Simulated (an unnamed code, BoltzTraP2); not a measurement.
# BeTe2Pb (invented, CuAu-ordered zincblende type): band edges, effective masses and transport

Aim: where do the bands of BeTe2Pb (invented, CuAu-ordered zincblende type) have their extrema, how heavy are electrons and holes, and what Seebeck coefficient follows?

Program: the unnamed code. Level of theory: DFT PBEsol, scalar-relativistic, plane waves, PAW. Results are calculated unless marked as measured.

Most raw output is cut from this account.

### Step 1. Starting point

It takes space group P-4m2 (No. 115, tetragonal). The conventional cell has a = 4.278 Å, b = 4.278 Å, c = 6.051 Å, α = 90.00°, β = 90.00°, γ = 90.00°. Nearest to Be lie 4 Te at 2.62 Å. Pb has 4 Te at 2.62 Å nearest. Nearest to Te lie 2 Be at 2.62 Å and 2 Pb at 2.62 Å. Farther neighbours and most contacts between anions are not listed.

### Step 2. A first look on a coarse mesh

A cheap first run: it tells metal from semiconductor and sets the mesh and the occupations of what follows.

Input file input.yaml:

```yaml
crystal:
  lattice:
    - [4.27844, 0.0, 0.0]
    - [0.0, 4.27844, 0.0]
    - [0.0, 0.0, 6.05063]
  atoms:
    - { symbol: Be, position: [0.0, 0.0, 0.0] }
    - { symbol: Pb, position: [0.5, 0.5, 0.5] }
    - { symbol: Te, position: [0.0, 0.5, 0.25] }
    - { symbol: Te, position: [0.5, 0.0, 0.75] }
kpoints:
  mp_grid: { grid: [4, 4, 4] }
hamiltonian:
  xc: pbesol
scf:
  occupations: { method: gaussian, width: 0.1 }
output:
  forces: true
  stress: true
  eigenvalues: true
```

On the command line:

```console
dft run input.yaml --threads 2 --pin off --max-ram 5120MiB --backend cpu --events-out ev --progress --plain --runs-dir out
```

It took 0.95 s on 2 threads of AMD EPYC 9R45, shared host; peak memory 0.42 GiB; 1.8 s of CPU time.

This step gave:

```
free energy                  : -25645.5052 eV
energy at zero smearing      : -25645.4991 eV
smearing term TS             : 0.01219 eV
pressure                     : 15.75 GPa
energy per atom              : -6411.3748 eV
volume per atom              : 27.69 Å³
gap on the ground-state mesh : 0 eV
```

Force by atom:

| atom | x (eV/Å) | y (eV/Å) | z (eV/Å) | size |
| --- | --- | --- | --- | --- |
| Be1 | 0.00 | 0.00 | 0.00 | 0.00 |
| Pb2 | 0.00 | 0.00 | 0.00 | 0.00 |
| Te3 | 0.00 | 0.00 | -5.10 | 5.10 |
| Te4 | 0.00 | 0.00 | 5.10 | 5.10 |

The cell starts compressed (15.7 GPa), and the mesh shows no gap.

### Step 3. Rough relaxation

The start is far from rest, so a rough relaxation on the coarse mesh comes first.

Changes to input.yaml since step 2:

```diff
@@ -11,3 +11,3 @@
 kpoints:
-  mp_grid: { grid: [4, 4, 4] }
+  mp_grid: { grid: [6, 6, 4] }
 hamiltonian:
@@ -20 +20,6 @@
   eigenvalues: true
+relax:
+  adjacent_minimum: "off"
+  f_tol: 0.05
+  max_steps: 80
+  cell: { stress_tol: 0.5 }
```

Elapsed: 13 s, on 2 threads; peak memory 0.49 GiB.

The steps of the relaxation:

| step | energy less that of the first step (eV) | largest force component (eV/Å) | pressure (GPa) | volume (Å³) |
| --- | --- | --- | --- | --- |
| 1 | 0.0000 | 5.1948 | 16.69 | 110.76 |
| 2 | -2.0606 | 2.8109 | 8.28 | 117.08 |
| 3 | -3.0175 | 0.6413 | 3.19 | 122.10 |
| 4 | -3.1854 | 0.0359 | 0.62 | 127.24 |
| 5 | -3.2183 | 0.0922 | -0.47 | 129.70 |
| 6 | -3.2304 | 0.1591 | -0.43 | 128.47 |
| 7 | -3.2350 | 0.1016 | 0.06 | 126.81 |
| 8 | -3.2362 | 0.0004 | 0.02 | 126.84 |
| 9* | -3.2452 | 0.0006 | 0.15 | 126.84 |

Relaxation steps marked * repeat the geometry before them on a plane-wave basis chosen anew for their cell, so energy and pressure can jump there.

The run keeps the 8 symmetry operations that it works with, so distortions that break them were not tested.

```
     cell as run  before  after   change
           a (Å)   4.278  4.236   -1.0 %
           b (Å)   4.278  4.236   -1.0 %
           c (Å)   6.051  7.067  +16.8 %
volume (Å³/atom)   27.69  31.71  +14.5 %
```

The atoms that moved most (Å, as changes of fractional coordinates times the final cell):

| atom | dx | dy | dz | length |
| --- | --- | --- | --- | --- |
| Te4 | 0.000 | 0.000 | 0.491 | 0.491 |
| Te3 | 0.000 | 0.000 | -0.491 | 0.491 |

Final coordinates:

```xyz
4
Lattice="4.2365 0.0000 0.0000 0.0000 4.2365 0.0000 0.0000 0.0000 7.0670" Properties=species:S:1:pos:R:3 pbc="T T T"
Be    0.0000    0.0000    0.0000
Pb    2.1182    2.1182    3.5335
Te    0.0000    2.1182    1.2755
Te    2.1182    0.0000    5.7915
```

This step gave:

| Property | Result |
| --- | --- |
| free energy | -25648.6980 eV |
| energy at zero smearing | -25648.6973 eV |
| smearing term TS | 0.001514 eV |
| pressure | 0.1497 GPa |
| energy per atom | -6412.1743 eV |
| volume per atom | 31.71 Å³ |
| VBM k | 0, -0.5, 0 |
| CBM k | -0.5, -0.5, 0 |
| gap on the ground-state mesh | 0.05932 eV |
| direct gap on the ground-state mesh | 1.279 eV |

The relaxation ends with a largest force component of 5.7e-4 eV/Å and a pressure of 0.15 GPa.

### Step 4. Relaxing the structure

Gaps and masses hang on the geometry, which is therefore relaxed at this level first.

Input file input.yaml:

```yaml
crystal:
  lattice:
    - [4.2364521926, 0.0, 0.0]
    - [0.0, 4.2364521926, 0.0]
    - [0.0, 0.0, 7.0670155037]
  atoms:
    - { symbol: Be, position: [0.0, 0.0, 0.0] }
    - { symbol: Pb, position: [0.5, 0.5, 0.5] }
    - { symbol: Te, position: [0.0, 0.5, 0.1804929666] }
    - { symbol: Te, position: [0.5, 0.0, 0.8195070334] }
kpoints:
  mp_grid: { grid: [8, 8, 6] }
hamiltonian:
  xc: pbesol
scf:
  occupations: { method: gaussian, width: 0.01 }
output:
  forces: true
  stress: true
  eigenvalues: true
  write_density: true
  write_potential: true
  elf: true
  volumetric_format: npy
relax:
  adjacent_minimum: "off"
  f_tol: 0.005
  max_steps: 80
  cell: { stress_tol: 0.05 }
```

Run time: 13 s. Hardware: 2 threads; peak memory 0.57 GiB; 25 s of CPU time.

The steps of the relaxation:

| step | energy less that of the first step (eV) | largest force component (eV/Å) | pressure (GPa) | volume (Å³) |
| --- | --- | --- | --- | --- |
| 1 | 0.0000 | 0.0005 | 0.17 | 126.84 |
| 2 | -0.0010 | 0.0243 | -0.11 | 127.44 |
| 3 | -0.0013 | 0.0014 | -0.04 | 127.15 |
| 4* | -0.0013 | 0.0014 | -0.04 | 127.15 |

Relaxation steps marked * repeat the geometry before them on a plane-wave basis chosen anew for their cell, so energy and pressure can jump there.

The run keeps the 8 symmetry operations that it works with, so distortions that break them were not tested.

| conventional cell, symmetrised | before | after | change |
| --- | --- | --- | --- |
| a (Å) | 4.236 | 4.225 | -0.3 % |
| b (Å) | 4.236 | 4.225 | -0.3 % |
| c (Å) | 7.067 | 7.123 | +0.8 % |
| volume (Å³/atom) | 31.71 | 31.79 | +0.3 % |

The relaxed structure:

```xyz
4
Lattice="4.2250 0.0000 0.0000 0.0000 4.2250 0.0000 0.0000 0.0000 7.1232" Properties=species:S:1:pos:R:3 pbc="T T T"
Be    0.0000    0.0000    0.0000
Pb    2.1125    2.1125    3.5616
Te    0.0000    2.1125    1.2886
Te    2.1125    0.0000    5.8346
```

Numbers from this step:

```yaml
free_energy: -25648.7030 eV
pressure: -0.03791 GPa
energy_per_atom: -6412.1757 eV
volume_per_atom: 31.79 Å³
gap_on_the_ground_state_mesh: 0.08044 eV
direct_gap_on_the_ground_state_mesh: 1.250 eV
```

Valence density in the ac plane at fractional y = 0.500, with atoms of Pb and Te within 0.2 Å of it. It is the smooth field of the valence electrons, not physical close to the nuclei.

Values in e/Å³, 23 rows by 14 columns, each cell a mean:
```
 0  0  0  0  0  0  0  0  0  0  0  0  0  0
 0  0  0  0  0  0  0  0  0  0  0  0  0  0
 0  0  0  0  0  0  0  0  0  0  0  0  0  0
 0  0  0  0  0  0  0  0  0  0  0  0  0  0
 0  0  0  0  0  0  0  0  0  0  0  0  0  0
 0  0  0  0  0  0  0  0  0  0  0  0  0  0
 0  0  0  0  0  0  0  0  0  0  0  0  0  0
 0  0  0  0  0  0  0  0  0  0  0  0  0  0
 0  0  0  0  0  1  1  1  1  1  0  0  0  0
 0  0  0  0  1  2  4  4  3  1  1  0  0  0
 0  0  0  0  1  3  7  8  6  2  1  0  0  0
 0  0  0  0  1  4  7  9  6  3  1  0  0  0
 0  0  0  0  1  3  5  6  4  2  1  0  0  0
 0  0  0  0  0  1  2  2  2  1  0  0  0  0
 0  0  0  0  0  0  1  1  1  0  0  0  0  0
 1  1  0  0  0  0  0  0  0  0  0  0  1  1
 4  2  1  0  0  0  0  0  0  0  0  1  1  3
11  7  2  1  0  0  0  0  0  0  0  1  4  9
16 10  3  1  0  0  0  0  0  0  0  1  5 13
11  7  2  1  0  0  0  0  0  0  0  1  4  9
 4  2  1  0  0  0  0  0  0  0  0  1  1  3
 1  1  0  0  0  0  0  0  0  0  0  0  0  1
 0  0  0  0  0  0  0  0  0  0  0  0  0  0
```
Columns run along a (4.2 Å), rows up along c (7.1 Å). Atoms in or near the plane, at fractional coordinates: Pb at (0.50, 0.50), Te at (0.00, 0.18).

ELF in the ac plane at fractional y = 0.500, with atoms of Pb and Te within 0.2 Å of it. It is the smooth field of the valence electrons, not physical close to the nuclei.

Ten even steps from '_' (0.00) to '@' (0.68), each cell a mean:
```
**++==::____________..::==**
--::..__________________..::
____________________________
____________......__________
__________........__________
__________..........________
______....::::::::::..______
____..::======++====--::____
____::==++****++****++==..__
__..==++**++--::--****++::..
__..==++**--____..==**++--..
..::==++++::______==++==--::
==--====++==....::++++==----
##**++====++++==++++====++##
@@@@%%**====++++++==++##%%@@
##%%@@%%**--------==##@@%%##
--++##@@@@++::::--**@@%%**==
__..++%%@@**::..--%%@@##==..
____==%%@@##--..==@@@@##::__
__..++%%@@##::..--%%@@##--__
--==##%%@@++..__::##@@%%**==
**##%%%%**::____..==##%%####
%%%%##**--..______..==**%%%%
```
Columns run along a (4.2 Å), rows up along c (7.1 Å). Atoms in or near the plane, at fractional coordinates: Pb at (0.50, 0.50), Te at (0.00, 0.18).

Electrostatic potential energy in the ac plane at fractional y = 0.500, with atoms of Pb and Te within 0.2 Å of it. With pseudopotentials it is smooth inside the atoms' cores, unlike the true potential.

Ten even steps from '_' (-34 eV) to '@' (20 eV), each cell a mean:
```
####%%%%%%%%%%%%%%%%%%%%####
%%%%%%%%%%%%%%%%%%%%%%%%%%%%
%%%%%%%%%%%%%%%%%%%%%%%%%%%%
%%%%%%%%%%%%%%%%%%%%%%%%%%%%
%%%%%%%%%%%%%%%%%%%%%%%%%%%%
%%%%%%%%%%%%######%%%%%%%%%%
%%%%%%################%%%%%%
%%%%######****++****######%%
%%######**--....::==**######
######**--________..++######
######**..__..::..__--**####
######++..__::--..__--**####
######**--____..____==######
########++::______--**######
****######**++==++**######**
====**################**++==
##++==++##############++==**
@@@@++==####%%%%%%##**==**@@
@@@@**==**##%%%%%%##**==%%@@
@@@@++==####%%%%%%##**==##@@
##++==++##%%%%%%%%####++==**
====**####%%%%%%%%%%##**++==
****####%%%%%%%%%%%%%%####**
```
Columns run along a (4.2 Å; values clipped at the 3rd and 97th percentile), rows up along c (7.1 Å). Atoms in or near the plane, at fractional coordinates: Pb at (0.50, 0.50), Te at (0.00, 0.18).

### Step 5. Tighter thresholds

The runs that follow take small differences, which need a base closer to rest than an ordinary relaxation gives.

Input file input.yaml:

```yaml
crystal:
  lattice:
    - [4.2250029265, 0.0, 0.0]
    - [0.0, 4.2250029265, 0.0]
    - [0.0, 0.0, 7.1231652423]
  atoms:
    - { symbol: Be, position: [0.0, 0.0, 0.0] }
    - { symbol: Pb, position: [0.5, 0.5, 0.5] }
    - { symbol: Te, position: [0.0, 0.5, 0.1808992933] }
    - { symbol: Te, position: [0.5, 0.0, 0.8191007067] }
kpoints:
  mp_grid: { grid: [8, 8, 6] }
hamiltonian:
  xc: pbesol
scf:
  occupations: { method: gaussian, width: 0.01 }
output:
  forces: true
  stress: true
  eigenvalues: true
relax:
  adjacent_minimum: "off"
  f_tol: 0.001
  max_steps: 60
  cell: { stress_tol: 0.01 }
```

It took 12 s on 2 threads; peak memory 0.58 GiB; 23 s of CPU time.

Little changed from the start: no atom moved by 0.005 Å and no cell edge by 0.1 %.

Numbers from this step:

```yaml
pressure: 0.001838 GPa
energy_per_atom: -6412.1758 eV
volume_per_atom: 31.75 Å³
gap_on_the_ground_state_mesh: 0.07759 eV
direct_gap_on_the_ground_state_mesh: 1.240 eV
```

For the gap on the ground-state mesh, step 4 gave 0.0804 eV; this run, with other force threshold, gives 0.0776 eV.

### Step 6. Bands over the whole zone

Transport needs the bands over the whole zone. They are solved at fixed density on 14×14×8 points, with empty bands.

Input file input.yaml:

```yaml
crystal:
  lattice:
    - [4.2215587789, 0.0, 0.0]
    - [0.0, 4.2215587789, 0.0]
    - [0.0, 0.0, 7.1259138365]
  atoms:
    - { symbol: Be, position: [0.0, 0.0, 0.0] }
    - { symbol: Pb, position: [0.5, 0.5, 0.5] }
    - { symbol: Te, position: [0.0, 0.5, 0.1809495286] }
    - { symbol: Te, position: [0.5, 0.0, 0.8190504714] }
kpoints:
  mp_grid: { grid: [8, 8, 6] }
  band_path:
    path:
      - [[0.0, 0.0, 0.0], [0.0, 0.5, 0.0], [0.5, 0.5, 0.0], [0.0, 0.0, 0.0], [0.0, 0.0, 0.5], [0.0, 0.5, 0.5], [0.5, 0.5, 0.5], [0.0, 0.0, 0.5]]
      - [[0.0, 0.5, 0.0], [0.0, 0.5, 0.5]]
      - [[0.5, 0.5, 0.0], [0.5, 0.5, 0.5]]
    npoints: 8
hamiltonian:
  xc: pbesol
scf:
  occupations: { method: gaussian, width: 0.01 }
  n_extra_bands: 10
output:
  eigenvalues: true
  boltztrap: { nscf_kmesh: [14, 14, 8] }
checkpoint:
  read: start.run
  write: ck
  compress: false
  write_wavefunctions: false
  write_every: 100000
```

Wall time 12 s (2 threads); peak memory 0.69 GiB.

Numbers from this step:

* free energy: -25648.7031 eV
* gap on the ground-state mesh: 0.07761 eV

The electronic bands at the labelled points (eV, zero at the Fermi level of the run; v1 is the highest filled band, c1 the lowest empty one):

```
    point     v4     v3     v2     v1    c1    c2    c3    c4
        Γ  -2.25  -2.20  -0.74  -0.74  1.64  1.88  1.88  1.94
  halfway  -2.65  -2.50  -0.87  -0.41  0.90  2.06  2.27  3.28
        X  -3.47  -2.21  -1.16  -0.04  1.59  2.26  2.29  2.94
  halfway  -3.46  -3.10  -2.49  -1.07  0.69  1.24  3.48  3.74
        M  -3.35  -3.31  -3.11  -2.38  0.04  0.04  2.26  4.78
  halfway  -3.67  -2.53  -2.09  -0.72  0.66  2.02  3.28  4.36
        Γ  -2.25  -2.20  -0.74  -0.74  1.64  1.88  1.88  1.94
  halfway  -2.86  -1.05  -1.05  -0.87  1.74  2.06  2.21  2.39
        Z  -2.75  -1.34  -1.34  -0.14  1.63  1.95  2.31  2.99
  halfway  -2.54  -2.51  -1.21  -0.73  1.27  2.08  2.82  2.85
        R  -2.54  -2.35  -2.20  -1.11  0.13  2.50  2.63  3.45
  halfway  -3.57  -2.88  -2.53  -0.88  0.62  1.27  3.20  3.68
        A  -3.59  -3.59  -3.44  -0.36  1.22  1.22  2.31  3.48
  halfway  -3.55  -2.72  -1.80  -0.86  0.93  1.86  3.49  3.92
        Z  -2.75  -1.34  -1.34  -0.14  1.63  1.95  2.31  2.99
jump to X  -3.47  -2.21  -1.16  -0.04  1.59  2.26  2.29  2.94
  halfway  -2.93  -2.20  -1.14  -1.06  0.84  2.43  2.78  2.95
        R  -2.54  -2.35  -2.20  -1.11  0.13  2.50  2.63  3.45
jump to M  -3.35  -3.31  -3.11  -2.38  0.04  0.04  2.26  4.78
  halfway  -3.48  -3.48  -3.37  -1.33  0.53  0.53  2.70  3.51
        A  -3.59  -3.59  -3.44  -0.36  1.22  1.22  2.31  3.48
```

On this path the gap is indirect, 0.08 eV, with the valence top at X and the conduction bottom at M. The least direct gap is 1.24 eV.

### Step 7. Search between mesh points

An extremum need not lie on a mesh point. Small steps around each candidate give slope and curvature, and a Newton step moves towards the true extremum.

input.yaml, the sections that differ from step 6:

```yaml
kpoints:
  mp_grid: { grid: [8, 8, 6] }
output:
  eigenvalues: true
  eigenstates:
    kpoints:
      - [0.0, 0.214285714, 0.0]
      - [0.035714286, 0.214285714, 0.0]
      - [0.0, 0.25, 0.0]
      - [0.0, 0.214285714, 0.06028506]
      - [0.025253814, 0.239539528, 0.0]
      - [0.025253814, 0.189031901, 0.0]
      - [0.025253814, 0.214285714, 0.042627974]
      - [0.025253814, 0.214285714, -0.042627974]
      [... 30 more points cut here ...]
# crystal, hamiltonian, scf, checkpoint: as in step 6
```

Elapsed: 4.6 s, on 2 threads; peak memory 0.54 GiB.

### Step 8. Locating the extrema

input.yaml, the sections that differ from step 7:

```yaml
output:
  eigenvalues: true
  eigenstates:
    kpoints:
      - [0.0, 0.238999188, 0.0]
      - [0.011904762, 0.238999188, 0.0]
      - [0.0, 0.25090395, 0.0]
      - [0.0, 0.238999188, 0.02009502]
      - [0.008417938, 0.247417126, 0.0]
      - [0.008417938, 0.23058125, 0.0]
      - [0.008417938, 0.238999188, 0.014209325]
      - [0.008417938, 0.238999188, -0.014209325]
      [... 30 more points cut here ...]
# crystal, kpoints, hamiltonian, scf, checkpoint: as in step 7
```

The job ended after 4.5 s (2 threads; peak memory 0.55 GiB).

### Step 9. Curvature at the band edges

The curvature is taken from levels at small steps around each extremum, in 13 directions and at two step lengths.

input.yaml, the sections that differ from step 8:

```yaml
output:
  eigenvalues: true
  eigenstates:
    kpoints:
      - [-0.5, -0.5, 0.0]
      - [-0.494624944, -0.5, 0.0]
      - [-0.5, -0.494624944, 0.0]
      - [-0.5, -0.5, 0.009072995]
      - [-0.496199262, -0.496199262, 0.0]
      - [-0.496199262, -0.503800738, 0.0]
      - [-0.496199262, -0.5, 0.006415576]
      - [-0.496199262, -0.5, -0.006415576]
      [... 257 more points cut here ...]
# crystal, kpoints, hamiltonian, scf, checkpoint: as in step 8
```

Elapsed: 14 s, on 2 threads; peak memory 0.83 GiB; 29 s of CPU time.

Numbers from this step:

```
gap                             : 0.0776 eV
least direct gap at the extrema : 1.240 eV
```

Principal masses from central differences at 0.008 and 0.03 1/Å; none where several bands meet, where no mass tensor could be fitted or where the gap at the point is too small for a parabola. Band extrema:

```csv
band,point,k1,k2,k3,valleys in the zone,degeneracy,E - E_VBM (eV),direct gap there (eV),m1 (m_e),m2 (m_e),m3 (m_e),DOS mass of one valley (m_e),conductivity mass (m_e),non-parabolicity (1/eV)
conduction,M,-0.5,-0.5,0,1,2,0.0776,2.419,-,-,-,-,-,-
conduction,R,0,-0.5,-0.5,2,1,0.1663,1.24,0.191,0.371,0.676,0.363,0.319,-
conduction,"(0,0.24,0)",0,0.2403,0,4,1,0.9392,1.333,0.154,0.433,0.54,0.33,0.281,-
valence,X,0,-0.5,0,2,1,0,1.625,0.126,0.567,1.02,0.417,0.281,-
valence,"(0.08,0.08,-0.5)",0.0803,0.0803,-0.5,4,1,-0.018,2.107,0.236,0.456,0.5,0.377,0.356,-
```

Cartesian directions of the cell. Directional masses, by row:

```
      band             point  branch from the edge  offset from the edge (eV)  m along 100 (m_e)  m along 010 (m_e)  m along 001 (m_e)  m along 110 (m_e)  m along 101 (m_e)  m along 011 (m_e)  m along 111 (m_e)
conduction                 M                     1                          0              0.827              0.827              0.334               1.72              0.476              0.476              0.723
conduction                 M                     2                          0              0.358              0.358              0.334              0.292              0.345              0.345              0.305
conduction                 R                     1                          0              0.678              0.372              0.191              0.479              0.297              0.252              0.319
conduction        (0,0.24,0)                     1                          0               0.54              0.433              0.154               0.48               0.24              0.227              0.281
   valence                 X                     1                          0              0.566               1.02              0.126               0.73              0.206              0.224              0.281
   valence  (0.08,0.08,-0.5)                     1                          0              0.477              0.477              0.236              0.456              0.316              0.316              0.348
```

The refined gap is 0.078 eV, within a few meV of the value on the ground-state mesh. Spin–orbit coupling is left out, and with these heavy atoms it can move the edges and change the masses.

[end of part 1 of 2]

[Launcher and loader lines and one remark on files are left out of these logs.]

[Logs are printed without paths, hosts, clocks, repeated set-up lines and the standing remarks that a program may print on its own settings, such as how far it seeks lower states.]

[Hosts, paths, dates, database ids (printed as entryN), source tags and the programs' standing remarks are cut or masked in the printed files.]
